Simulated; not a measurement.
# What Li2TeH2O (built on the sites of a database entry of LiHO) distorts into, part 3 of 3

Which phase does Li2TeH2O (built on the sites of a database entry of LiHO) fall into along its unstable mode, and how much energy does it gain?

DFT PBEsol, scalar-relativistic, plane waves, PAW.

So far. Step 5 (Energy along the mode, all amplitudes (two of the runs …): The lowest of the steps tried is at 0.22 Å, 1.02 meV/atom below the parent; the bottom of the well need not coincide with a step. Step 7 (The new phase in its own primitive cell): The largest force component left is 0.49 meV/Å and the pressure is -0.001 GPa, within the tolerances set. The cell now holds 13.08 Å³/atom.

The structure was built from a prototype and need not be the compound's stable phase.

**8. Modes of the new phase, k-mesh 8×8×6, occupations fixed**

A relaxed structure may still be a saddle point, so its zone-centre modes are computed. The response to a homogeneous field gives the Born charges and the dielectric tensor.

Input file input.yaml:

```yaml
crystal:
  lattice:
    - [4.0145157849, 0.0, 0.0]
    - [0.0, 4.1075394274, 0.0]
    - [-0.0103121629, 0.0, 4.7606651468]
  atoms:
    - { symbol: Li, position: [0.9378701515, 0.0, 0.0780910121] }
    - { symbol: Li, position: [0.446287892, 0.5, 0.116114889] }
    - { symbol: H, position: [0.4371459124, 0.0, 0.3617788009] }
    - { symbol: H, position: [0.3640544075, 0.5, 0.6512336457] }
    - { symbol: O, position: [0.4389164092, 0.0, 0.1558209034] }
    - { symbol: Te, position: [0.941735991, 0.5, 0.636960749] }
kpoints:
  mp_grid: { grid: [8, 8, 6] }
hamiltonian:
  xc: pbesol
scf:
  occupations: { method: fixed }
output:
  eigenvalues: true
phonons:
  method: dfpt
  dielectric: true
  rigid_motions: translations
```

Run with:

```bash
dft run input.yaml --threads 8 --pin off --max-ram 14336MiB --backend cpu --events-out ev --progress --plain --runs-dir out
```

Numbers of over 12 decimals in the logs are rounded to 6 here.

Output:

```text
[...]
Crystal: 6 atoms, lattice volume = 78.502 Å³
Basis set: ecut = 420 eV, 1547 PW (Γ), exchange–correlation on 54×60×64 points (8 copies of the dense FFT grid, shifted against one another)
Bands: 21, of which v1, the nominal top of the filled ones, is band 15 counted from 1 (14 counted from 0)
Symmetry: 2 space group operations
k-points: 196 of 384 (irreducible under 1 space group operation, time reversal used)
[...]
SCF iter   1: F=—  HF=-7902.681374 eV  |F-HF|=—  |Δ(HF+E_count)|=         —  Δρ=6.08e-3  dr2=2.83e-2  ethr=1.77e-3  ⟨swp⟩=4.8  Hψ=17797  notcnv=0  defer=727
[...]
SCF iter  10: F=-7902.670113 eV  HF=-7902.670113 eV  |F-HF|=4.55e-12  |Δ(HF+E_count)|=  2.82e-11  Δρ=1.43e-7  dr2=1.77e-11  ethr=1.00e-12  ⟨swp⟩=13.5  Hψ=28727  notcnv=0
SCF 1 converged in 10 iterations: F = -7902.670113 eV  dr2 = 1.77e-11
[...]
NSCF: frozen V_eff on 124 k-points
[...]
Bands: 16, of which v1, the nominal top of the filled ones, is band 15 counted from 1 (14 counted from 0)
k-points: 588 of 2352 (time reversal used)
[...]
Eigensolver: Dense (588 Hₖ)
SCF iter   1: F=—  HF=-7902.673134 eV  |F-HF|=—  |Δ(HF+E_count)|=         —  Δρ=3.22e-4  dr2=1.83e-5  ethr=1.00e-1
[...]
SCF iter   4: F=-7902.673138 eV  HF=-7902.673138 eV  |F-HF|=5.13e-9  |Δ(HF+E_count)|=   2.63e-7  Δρ=5.28e-6  dr2=2.31e-8  ethr=2.64e-9
SCF 1 converged in 4 iterations: F = -7902.673138 eV  dr2 = 2.31e-8
[...]
WARN: field response: inside a basis, on 14×14×12 points, no mesh in reach settles it: take ε∞, Z* and everything formed from them with what they may err, as stated (eps_inf_uncertainty, zstar_uncertainty_e), and compare with field_mesh: kpoints on a denser kpoints.mp_grid
WARN: field response: ε∞ stands inside a basis, on 14×14×12 points; the force constants stand on the 8×8×6 k-mesh, whose period is 10.80 times the interband length at k = (0.0000, 0.1250, 0.1667), direct gap 1.382 eV, under 14: take them and everything formed from them as unconverged, and compare with a denser kpoints.mp_grid
SCF converged after 10 iterations
Free energy (F): -7902.670113 eV
[...]
Internal energy: -7902.670113 eV  (E = F + TS)
E sigma→0 (E₀):  -7902.670113 eV
Fermi energy:    5.003436 eV
[...]
--- Band table (eV; the first three rows and the last of 196) ---
  k-point 0: bands = [... 11 lower, 1.0951, 2.3551, 3.0504, 4.6019, 5.3683, 7.6996, 8.7224, 12.8222, ... 2 higher]
  k-point 1: bands = [... 11 lower, 1.1520, 2.2768, 2.6859, 4.5577, 5.3846, 8.3522, 8.9898, 12.3336, ... 2 higher]
  k-point 2: bands = [... 11 lower, 1.2842, 1.8965, 2.3038, 4.4640, 5.4024, 9.1319, 10.3634, 11.5694, ... 2 higher]
  k-point 195: bands = [... 11 lower, 1.3973, 1.4053, 2.1277, 2.5522, 8.6281, 9.5551, 10.5670, 11.5176, ... 2 higher]
--- Phonons (Γ-DFPT): 18 representative perturbations + reference, on 196 of 384 k-points (Σ response iterations 67) ---
  k mesh reduced under 1 symmetry operation, with k and −k counted as one. Each operation leaves every solved perturbation unchanged. A smaller set is not considered because the run solves the response to a homogeneous field
  ASR residual: 3.171e-4 → 0.000e0 eV/Å²; symmetrization residual: 2.434e-6 eV/Å²
  ASR residual per site (eV/Å²): 8.23e-5 3.17e-4 3.76e-5 4.35e-6 9.87e-5 1.95e-4
[...]
ε∞ (high-frequency dielectric tensor):
        7.084442     0.000000     0.005967
        0.000000     4.391243     0.000000
        0.005967     0.000000     4.396744
  softest optical mode at Γ: -503.56 cm⁻¹; the repairs (sum rule, projections) moved no ω² at Γ by more than (5.18 cm⁻¹)²
  Born effective charges Z* (e; rows j = field, columns β = displacement):
    site 0:
         0.88969   -0.00000    0.00884
        -0.00000    1.20547    0.00000
        -0.00879    0.00000    1.43447
    site 1:
         1.26768    0.00000    0.03897
         0.00000    0.92011    0.00000
        -0.00060    0.00000    1.47306
    site 2:
         0.54324   -0.00000   -0.04612
        -0.00000    0.51261    0.00000
        -0.02016    0.00000    0.10013
    site 3:
        -0.36130   -0.00000    0.02667
        -0.00000    0.17675   -0.00000
        -0.00234   -0.00000   -0.07195
    site 4:
        -1.76061    0.00000    0.02232
         0.00000   -1.80080   -0.00000
         0.01537   -0.00000   -1.63262
    site 5:
        -0.57870   -0.00000   -0.05069
        -0.00000   -1.01414   -0.00000
         0.01653   -0.00000   -1.30308
  Z* charge neutrality: 1.025e-2 e pre-enforcement
  solved inside a basis spanned on kpoints, on 14×14×12 k-points, which do not settle them: ε∞ is read to err by 1.5e-1, Z* by 4.5e-2 e (field_mesh: kpoints solves on kpoints); Z* is corrected for what the basis lacks
  optical modes at Γ without the LO–TO term, one row a degenerate level:
      ω (cm⁻¹)  modes    IR ((D/Å)²/amu)
       -503.56      1             0.8503
        111.55      1             2.0655
        118.48      1             0.6093
        136.91      1             1.1597
        208.11      1             0.0145
        249.98      1             2.9365
        275.46      1             5.7164
        301.71      1            10.5169
        316.93      1            12.7532
        351.73      1             0.7284
        386.01      1             4.4187
        601.75      1             8.1134
        739.07      1             6.5318
       1781.24      1             2.7956
       3572.93      1             0.9064
  optical modes at Γ + LO–TO along q̂ = [1.0000, 0.0000, 0.0000]:
      ω (cm⁻¹)  modes    IR ((D/Å)²/amu)
       -503.56      1             0.8503
        118.48      1             0.6093
        131.33      1             0.8814
        137.96      1             1.0873
[...]
optical modes at Γ + LO–TO along q̂ = [0.0000, 1.0000, 0.0000]:
      ω (cm⁻¹)  modes    IR ((D/Å)²/amu)
[...]
optical modes at Γ + LO–TO along q̂ = [0.0000, 0.0000, 1.0000]:
      ω (cm⁻¹)  modes    IR ((D/Å)²/amu)
[...]
146.81      1             0.1932
        208.11      1             0.0145
        254.38      1             2.2981
        281.95      1             2.7400
        301.71      1            10.5169
        351.73      1             0.7284
        386.01      1             4.4176
        448.50      1            17.3101
        601.80      1             8.1208
        739.07      1             6.5318
       1781.24      1             2.7956
       3573.67      1             0.9212
```

Elapsed: 41 s, on 8 threads of AMD EPYC 9R45, shared host; peak memory 3 GiB; 4.8 min of CPU time.

This step gave:

| Item | Value |
| --- | --- |
| sum-rule residual before enforcement | 3.17e-4 eV/Å² |
| miss of the charge sum rule | 0.01025 e |
| estimated error of the dielectric tensor | 0.1470 |
| estimated error of the Born charges | 0.04475 e |
| point group | m |
| highest optical mode at the zone centre (no LO-TO term) | 3573 cm⁻¹ |
| lowest optical zone-centre mode | -503.6 cm⁻¹ |
| mean high-frequency dielectric constant | 5.291 |
| largest Born charge (third of the trace) | -1.731 e |
| top of the zone-centre spectrum with the field | 3574 cm⁻¹ |

Without the LO-TO term. Patterns of degenerate modes are one choice out of their space. Modes at Γ, with each element's share of the kinetic energy (negative means imaginary):

```csv
mode,frequency (cm⁻¹),symmetry,Li %,H %,O %,Te %
1,-503.6,A'',0,99,0,1
2,0.0,acoustic,9,1,10,80
3,0.0,acoustic,9,1,10,80
4,0.0,acoustic,9,1,10,80
5,111.5,A',48,4,29,19
6,118.5,A'',38,3,40,19
7,136.9,A',41,11,31,17
8,208.1,A',88,4,6,2
9,250.0,A',44,45,10,1
10,275.5,A',41,35,24,1
11,301.7,A'',58,1,41,0
12,316.9,A',42,11,47,0
13,351.7,A'',92,1,7,0
14,386.0,A',75,3,22,0
15,601.8,A',4,91,5,0
16,739.1,A'',3,95,2,0
17,1781.2,A',0,99,0,1
18,3572.9,A',0,94,6,0
```

Displacements in mode 1 (-503.6 cm⁻¹), the largest set to 1:
```
Li1  0.00  0.01  0.00
Li2  0.00  0.00  0.00
H3   0.00  0.00  0.00
H4   0.00  1.00  0.00
O5   0.00  0.01  0.00
Te6  0.00 -0.01  0.00
```

Displacements in mode 17 (1781.2 cm⁻¹), the largest set to 1:
```
Li1  0.00  0.00  0.00
Li2  0.00  0.00  0.00
H3   0.00  0.00  0.00
H4   1.00  0.00  0.03
O5   0.00  0.00  0.00
Te6 -0.01  0.00  0.00
```

High-frequency dielectric tensor, which the program warns is not settled by the k meshes in reach. Tensor:

|  | x | y | z |
| --- | --- | --- | --- |
| x | 7.084 | 0 | 0.006 |
| y | 0 | 4.391 | 0 |
| z | 0.006 | 0 | 4.397 |

Optical modes at the zone centre, without and with the macroscopic field of the longitudinal modes; each column is sorted by frequency, so a row need not hold one and the same mode. Modes with and without the field, by row:

```csv
rank among optical modes,no field (cm⁻¹),"q along (1, 0, 0) (cm⁻¹)","q along (0, 1, 0) (cm⁻¹)","q along (0, 0, 1) (cm⁻¹)"
1,-503.6,-503.6,-499.4,-503.6
2,111.5,118.5,111.5,111.6
3,118.5,131.3,126.3,118.5
4,136.9,138,136.9,146.8
5,208.1,208.2,208.1,208.1
6,250,254.5,250,254.4
7,275.5,295.8,275.5,281.9
8,301.7,301.7,316.9,301.7
9,316.9,317.9,346.4,351.7
10,351.7,351.7,386,386
11,386,409.3,400.1,448.5
12,601.8,631.1,601.8,601.8
13,739.1,739.1,770.6,739.1
14,1781,1784,1781,1781
15,3573,3573,3573,3574
```

Born charge (rows field, columns displacement) (e), principal values of the symmetric part by kind of site:

| atom | atoms with these values | low | middle | high | mean |
| --- | --- | --- | --- | --- | --- |
| Li1 | 1 | 0.89 | 1.21 | 1.43 | 1.18 |
| Li2 | 1 | 0.92 | 1.27 | 1.47 | 1.22 |
| H3 | 1 | 0.10 | 0.51 | 0.55 | 0.39 |
| H4 | 1 | -0.36 | -0.07 | 0.18 | -0.09 |
| O5 | 1 | -1.80 | -1.76 | -1.63 | -1.73 |
| Te6 | 1 | -1.30 | -1.01 | -0.58 | -0.97 |

In full for O5:

```
-1.76  0.00  0.02
 0.00 -1.80  0.00
 0.02  0.00 -1.63
```

Transverse modes; imaginary modes are left out. Lines of the infrared spectrum (strongest = 100):

```
position (cm⁻¹)  label  relative intensity
            112     A'                  16
            118    A''                 4.8
            137     A'                 9.1
            208     A'                 0.1
            250     A'                  23
            276     A'                  45
            302    A''                  82
            317     A'                 100
            352    A''                 5.7
            386     A'                  35
            602     A'                  64
            739    A''                  51
           1781     A'                  22
           3573     A'                 7.1
```

Before it was imposed, the acoustic sum rule was missed by 3.2e-4 eV/Å² and the charge sum rule by 0.010 e. Small misses are needed for a sound result but don't prove that mesh and cutoff are converged. The lowest optical mode is imaginary, 503.6i cm⁻¹, so the energy falls along it.

The log warns of the k mesh: “the force constants stand on the 8×8×6 k-mesh, whose period is 10.80 times the interband length at k = (0.0000, 0.1250, 0.1667), direct gap 1.382 eV, under 14: take them and everything formed from them as unconverged”.

**9. Results**

```yaml
unstable_mode_of_the_parent: q = (0, 0, 0), 312i cm⁻¹
depth_at_the_lowest_point_sampled: 1.02 meV/atom
largest_atomic_shift_at_that_point: 0.22 Å
space_group_reached_within_0p01_a: Pm
energy_gained_over_the_parent_first_relaxation_on_the_mesh_of_the_frozen_mode: 84.1 meV/atom
volume_per_atom_phase_reached: 13.1 Å³
gap_on_the_k_mesh_phase_reached: 0.365 eV
lowest_optical_zone_centre_mode_phase_reached: -504 cm⁻¹
highest_optical_mode_at_the_zone_centre_no_lo_to_term_phase_reached: 3573 cm⁻¹
```

Along this mode the structure falls into Pm, 84.1 meV/atom below the parent. At the parent's cell the well is 1.018 meV/atom deep on the steps tried, with its lowest point at a shift of 0.22 Å. Relaxing atoms and cell changes the gain by +83.04 meV/atom against the lowest step (energies at zero smearing). Most of the total comes from this relaxation. The new phase still has an imaginary mode at the zone centre of its cell, so it is a saddle point on the way to a lower structure. Of the 6 patterns followed to their end from this parent, this one ends 16.6 meV/atom above the lowest, P2. Another end point lies within 1 meV/atom; how such a difference moves with mesh and cutoff was not tested. Each path keeps the symmetry of its pattern, so a lower phase may lie along a pattern not tried. With the field response the log warns that the k mesh is coarse for the force constants too, so the frequencies may not be converged. The program warns that the interpolation holds no quadrupole term, so branches close to Γ can be off in this crystal. In at least one run the field response is not settled by the k meshes in reach, so its dielectric tensor, Born charges and longitudinal modes are rough. Spin-orbit coupling is left out, which can matter for the heavy elements here. A phonon run warned that its eigensolver left some bands unconverged in a pass. The starting cell was built on a prototype and not taken from a measurement, so the phase need not exist.

[Logs are printed without paths, hosts, clocks, repeated set-up lines and the standing remarks that a program may print on its own settings, such as how far it seeks lower states.]

[Hosts, paths, dates, database ids (printed as entryN), source tags and the programs' standing remarks are cut or masked in the printed files.]
